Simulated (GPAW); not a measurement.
Two runs on AsP (puckered monolayer).

The cell holds 4 atoms: 2 P and 2 As. Cell: a = 4.319 Å, b = 3.487 Å, c = 13.100 Å, α = 90.0°, β = 90.0°, γ = 90.0°. Vacuum lies along c.

```xyz
4
Lattice="4.3187 0.0000 0.0000 0.0000 3.4867 0.0000 0.0000 0.0000 13.1000" Properties=species:S:1:pos:R:3
P     0.2370    0.0000    7.6189
As    1.8183    1.7434    7.7452
As    2.5004    1.7434    5.3548
P     4.0817    0.0000    5.4811
```

The structure was relaxed with LDA. The runs that relaxed it are not among those shown.

The first (GPAW, one-shot HSE06 on LDA, PAW, 6×8×1 mesh, static) moved the gap on the mesh from 0.29 eV to 0.85 eV.

**Question.** What gap does the second give (GPAW, G0W0 on LDA, PAW, 6×8×1 mesh, 96 bands, screening to 36 eV, full frequency, Hilbert transform)?

0.79 eV, that is −0.06 eV from the first. The hybrid holds a fixed share of exchange, while G0W0 computes the screening of this system.

These stock PAW sets were not made for GW; the filled d or f shell of As lies in the frozen core, which bears on start and correction.

In the G0W0 run levels were corrected at 2 k points alone, so a gap called «on the mesh» is the least over those, and an edge elsewhere would be missed.

Measured cost of this study's runs, whether or not they are used above (GPAW, AsP, 4 atoms, cutoff 450 eV), all on 8 MPI ranks of Arm Neoverse V1, shared host:

| run | level | k-mesh | bands | screening cutoff | frequencies | wall time |
| --- | --- | --- | --- | --- | --- | --- |
| SCF | LDA | 8×10×1 | – | – | – | 9.2 s |
| states at fixed density | LDA | 6×8×1 | 218 | – | – | 2.2 min |
| G0W0 | LDA | 6×8×1 | 96 | 36 eV | full frequency | 84 s |
| hybrid levels | HSE06 on LDA | 6×8×1 | – | – | – | 3.5 s |

Each time is that of one step. Some steps read the files of earlier runs, which need not all be listed here.

[Paths, hosts, dates, memory and timing lines, banners, echoed tables and standing remarks are left out of the program output.]

[Logs are printed without paths, hosts, clocks, repeated set-up lines and the standing remarks that a program may print on its own settings, such as how far it seeks lower states.]

[Runs of the session that timed out or met a known fault of the program may be left out.]

[Hosts, paths, dates, database ids (printed as entryN), source tags and the programs' standing remarks are cut or masked in the printed files.]
